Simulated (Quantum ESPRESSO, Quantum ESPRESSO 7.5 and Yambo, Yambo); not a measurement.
**Quasiparticle gap of CaO (honeycomb monolayer) in Yambo**

Aim: the G0W0 gap of CaO (honeycomb monolayer) on PBE, step by step.

Calculated with Quantum ESPRESSO 7.5 and Yambo 5.3.0; PBE and many-body steps on it, plane waves.

This is a report of a sequence of runs, with most program output left out.

## 1. Starting point

The cell holds 2 atoms: 1 Ca and 1 O. Its edges and angles: a = 3.770 Å, b = 3.770 Å, c = 14.000 Å, α = 90.0°, β = 90.0°, γ = 120.0°. Vacuum lies along c.

The structure was relaxed with PBE. The runs that relaxed it are not among those shown.

## 2. Ground state

This step: Quantum ESPRESSO 7.5; DFT, PBE, plane waves, norm-conserving pseudopotentials.

The ground-state density comes first.

The input, pw.in:

```
&control
  calculation = 'scf'
  prefix = 'x'
  outdir = 'o'
  pseudo_dir = 'pseudo'
/
&system
  ibrav = 0
  nat = 2
  ntyp = 2
  ecutwfc = 72.0
  nbnd = 13
  force_symmorphic = .true.
/
&electrons
  conv_thr = 1e-10
  electron_maxstep = 80
  mixing_beta = 0.5
/
ATOMIC_SPECIES
  Ca 40.078 Ca.upf
  O 15.999 O.upf
CELL_PARAMETERS angstrom
  3.7696741072 -0.0000000003 0.0000000000
  -1.8848370533 3.2646335410 0.0000000000
  0.0000000000 0.0000000000 14.0000000000
ATOMIC_POSITIONS crystal
  Ca 0.3333333333 0.6666666667 0.4999450504
  O 0.6666666667 0.3333333333 0.5000549496
K_POINTS automatic
  9 9 1 0 0 0
```

Run with:

```bash
OMP_NUM_THREADS=1 mpirun -n 4 pw.x -nk 4 -in pw.in > pw.out
```

Elapsed: 11 s, on 4 MPI ranks of Arm Neoverse V1, shared host; peak memory 0.44 GiB; 43 s of CPU time.

This step gave:

```yaml
total_energy: -1506.0717 eV
gap: 2.585 eV
k_of_the_valence_top: 0.1111, 0.4444, 0
k_of_the_conduction_bottom: 0, 0, 0
least_direct_gap: 2.985 eV
```

The gap is indirect, with the least direct gap 0.40 eV higher.

## 3. Bands along the symmetry lines

Levels along a band path, at the cheap level, show where the edges lie and whether the meshes to come will hold them.

The input, pw.in:

```
&control
  calculation = 'bands'
  prefix = 'x'
  outdir = 'o'
  pseudo_dir = 'pseudo'
/
&system
  ibrav = 0
  nat = 2
  ntyp = 2
  ecutwfc = 72.0
  nbnd = 14
  force_symmorphic = .true.
/
&electrons
  conv_thr = 1e-9
  electron_maxstep = 80
  diago_full_acc = .true.
  diago_thr_init = 5e-6
/
ATOMIC_SPECIES
  Ca 40.078 Ca.upf
  O 15.999 O.upf
CELL_PARAMETERS angstrom
  3.7696741072 -0.0000000003 0.0000000000
  -1.8848370533 3.2646335410 0.0000000000
  0.0000000000 0.0000000000 14.0000000000
ATOMIC_POSITIONS crystal
  Ca 0.3333333333 0.6666666667 0.4999450504
  O 0.6666666667 0.3333333333 0.5000549496
K_POINTS crystal
  25
  0.00000000 0.00000000 0.00000000 1
  0.06250000 0.00000000 0.00000000 1
  0.12500000 0.00000000 0.00000000 1
  0.18750000 0.00000000 0.00000000 1
  0.25000000 0.00000000 0.00000000 1
  0.31250000 0.00000000 0.00000000 1
  0.37500000 0.00000000 0.00000000 1
  0.43750000 0.00000000 0.00000000 1
  0.50000000 0.00000000 0.00000000 1
  0.47916667 0.04166667 0.00000000 1
  0.45833333 0.08333333 0.00000000 1
  0.43750000 0.12500000 0.00000000 1
  0.41666666 0.16666666 0.00000000 1
  0.39583333 0.20833333 0.00000000 1
  0.37500000 0.25000000 0.00000000 1
  0.35416666 0.29166666 0.00000000 1
  0.33333333 0.33333333 0.00000000 1
  0.29166666 0.29166666 0.00000000 1
  0.25000000 0.25000000 0.00000000 1
  0.20833333 0.20833333 0.00000000 1
  0.16666666 0.16666666 0.00000000 1
  0.12500000 0.12500000 0.00000000 1
  0.08333333 0.08333333 0.00000000 1
  0.04166667 0.04166667 0.00000000 1
  0.00000000 0.00000000 0.00000000 1
```

Elapsed: 12 s, on 4 MPI ranks; peak memory 0.35 GiB.

Numbers from this step:

* gap: 2.570 eV
* k of the valence top: 0.5, 0, 0
* k of the conduction bottom: 0, 0, 0
* least direct gap: 2.985 eV

The gap is 2.570 eV, −0.015 eV from the run before at this level.

The electronic bands at the labelled points (eV, zero at the top of the highest filled band; v1 is the highest filled band, c1 the lowest empty one):

```csv
point,v4,v3,v2,v1,c1,c2,c3,c4
Γ,-14.70,-0.84,-0.84,-0.41,2.57,3.89,4.29,6.36
halfway,-14.27,-1.01,-0.44,-0.44,3.50,4.60,5.18,6.82
M,-13.91,-0.96,-0.47,0.00,5.23,5.84,5.93,6.98
halfway,-13.86,-0.84,-0.46,-0.03,5.29,5.58,5.80,7.24
K,-13.80,-0.69,-0.45,-0.08,5.27,5.40,5.80,7.61
halfway,-14.17,-1.00,-0.45,-0.35,3.77,4.81,5.46,6.65
Γ,-14.70,-0.84,-0.84,-0.41,2.57,3.89,4.29,6.36
```

## 4. Empty states on the mesh, 6×6×1 mesh, 459 bands

The sums over transitions need many empty states on a uniform mesh; this step solves for them.

The input, pw.in:

```
&control
  calculation = 'nscf'
  prefix = 'x'
  outdir = 'o'
  pseudo_dir = 'pseudo'
/
&system
  ibrav = 0
  nat = 2
  ntyp = 2
  ecutwfc = 72.0
  nbnd = 459
  force_symmorphic = .true.
/
&electrons
  conv_thr = 1e-9
  electron_maxstep = 80
  diago_full_acc = .true.
  diago_thr_init = 5e-6
/
ATOMIC_SPECIES
  Ca 40.078 Ca.upf
  O 15.999 O.upf
CELL_PARAMETERS angstrom
  3.7696741072 -0.0000000003 0.0000000000
  -1.8848370533 3.2646335410 0.0000000000
  0.0000000000 0.0000000000 14.0000000000
ATOMIC_POSITIONS crystal
  Ca 0.3333333333 0.6666666667 0.4999450504
  O 0.6666666667 0.3333333333 0.5000549496
K_POINTS automatic
  6 6 1 0 0 0
```

Run time: 3.1 min. Hardware: 4 MPI ranks; peak memory 2.1 GiB; 12 min of CPU time.

This step gave:

| Quantity | Value |
| --- | --- |
| gap | 2.570 eV |
| k of the valence top | 0, -0.5, 0 |
| k of the conduction bottom | 0, 0, 0 |
| least direct gap | 2.985 eV |
| k points computed | 7 |
| lowest point of the top converged band, above the valence top | 107.9878 eV |

On this mesh the gap is 2.570 eV.

## 5. Conversion and set-up

This step: Yambo 5.3.0; conversion and set-up on PBE, plane waves, norm-conserving pseudopotentials.

The states are converted to the many-body program's format and the q mesh is built.

Run with:

```bash
(cd o/x.save; p2y > p2y.log; mv SAVE ../..); yambo > setup.log
```

## 6. Screening and self-energy, 6×6×1 mesh, 217 bands, screening to 176.9 eV

G0W0 replaces the xc potential by the self-energy, built once from these orbitals. Only a window of levels is corrected, while the sums run over the empty bands that the input names.

This step: G0W0 on PBE, plane waves, norm-conserving pseudopotentials.

The input, gw2.in:

```
HF_and_locXC
gw0
dyson
ppa
em1d
rim_cut
rim_w
RandQpts= 3000000
RandGvec= 100 RL
CUTGeo= "slab z"
RandGvecW= 9 RL
EXXRLvcs= 72 Ry
VXCRLvcs= 288 Ry
Chimod= "HARTREE"
% BndsRnXp
 1 | 217 |
%
NGsBlkXp= 13 Ry
% LongDrXp
 1 | 1 | 0 |
%
% GbndRnge
 1 | 217 |
%
DysSolver= "n"
ExtendOut
PPAPntXp= 27.21138 eV
% QPkrange
 4 | 4 | 7 | 10 |
 1 | 1 | 7 | 10 |
%
```

Run with:

```bash
OMP_NUM_THREADS=1 mpirun -n 4 yambo -F gw2.in -J gw2 -C gw2 > gw2.log
```

This step gave:

* G0W0 gap on the points computed: 4.925 eV
* starting gap on the mesh: 2.570 eV
* k of the valence top: 0, -0.5, 0
* k of the conduction bottom: 0, 0, 0
* least direct G0W0 gap on the computed points: 5.674 eV
* Z at the valence top: 0.7885
* Z at the conduction bottom: 0.9126

The gap on the mesh goes from 2.57 eV to 4.93 eV, a correction of +2.35 eV.

Limits: finite bands, cutoff and mesh. v1 is the top filled band, c1 the lowest empty one. Levels before and after the correction, in eV, zero at the valence-band top of each column:

```csv
,conduction bottom,valence top
Kohn-Sham,2.57,0.00
G0W0,4.93,0.00
```

```csv
,level,energy (eV)
Kohn-Sham,Γ v2,-0.840
Kohn-Sham,Γ v1,-0.415
Kohn-Sham,Γ c1,2.571
Kohn-Sham,Γ c2,3.886
Kohn-Sham,(0 -0.5 0) v2,-0.469
Kohn-Sham,(0 -0.5 0) v1,0.000
Kohn-Sham,(0 -0.5 0) c1,5.228
Kohn-Sham,(0 -0.5 0) c2,5.842
G0W0,Γ v2,-0.926
G0W0,Γ v1,-0.749
G0W0,Γ c1,4.925
G0W0,Γ c2,6.076
G0W0,(0 -0.5 0) v2,-0.675
G0W0,(0 -0.5 0) v1,0.000
G0W0,(0 -0.5 0) c1,8.542
G0W0,(0 -0.5 0) c2,8.889
```

## 7. Where the time went

Times are wall times on the hardware named with each run, good to a factor of about two.

```csv
step,time,memory (GiB)
ground state,11 s,0.44
bands along the symmetry lines,12 s,0.35
empty states on the mesh,3.1 min,2.1
```

## 8. Summary of results

```
PBE gap              : 2.57 eV, indirect
G0W0 gap on the mesh : 4.93 eV
GW settings          : 6×6×1 mesh, 217 bands, screening to 176.9 eV, Godby-Needs plasmon pole
known limits         : not at the basis limit
```

G0W0 moves the gap on the mesh from 2.57 eV to 4.93 eV (+2.35 eV), with Z of 0.79 and 0.91 at the edges. Only 2 of the mesh's irreducible points were corrected, so a valley elsewhere could overtake. The dearest step here is «screening and self-energy». Bands and cutoff are finite, so the gap is not at the basis limit. The miss can reach some tenths of an eV and take either sign; the mesh is an error of its own. In the G0W0 run levels were corrected at 2 k points alone, so a gap called «on the mesh» is the least over those, and an edge elsewhere would be missed.

[Paths, hosts, dates, memory and timing lines, banners, echoed tables and standing remarks are left out of the program output.]

[Logs are printed without paths, hosts, clocks, repeated set-up lines and the standing remarks that a program may print on its own settings, such as how far it seeks lower states.]

[Runs of the session that timed out or met a known fault of the program may be left out.]

[Hosts, paths, dates, database ids (printed as entryN), source tags and the programs' standing remarks are cut or masked in the printed files.]
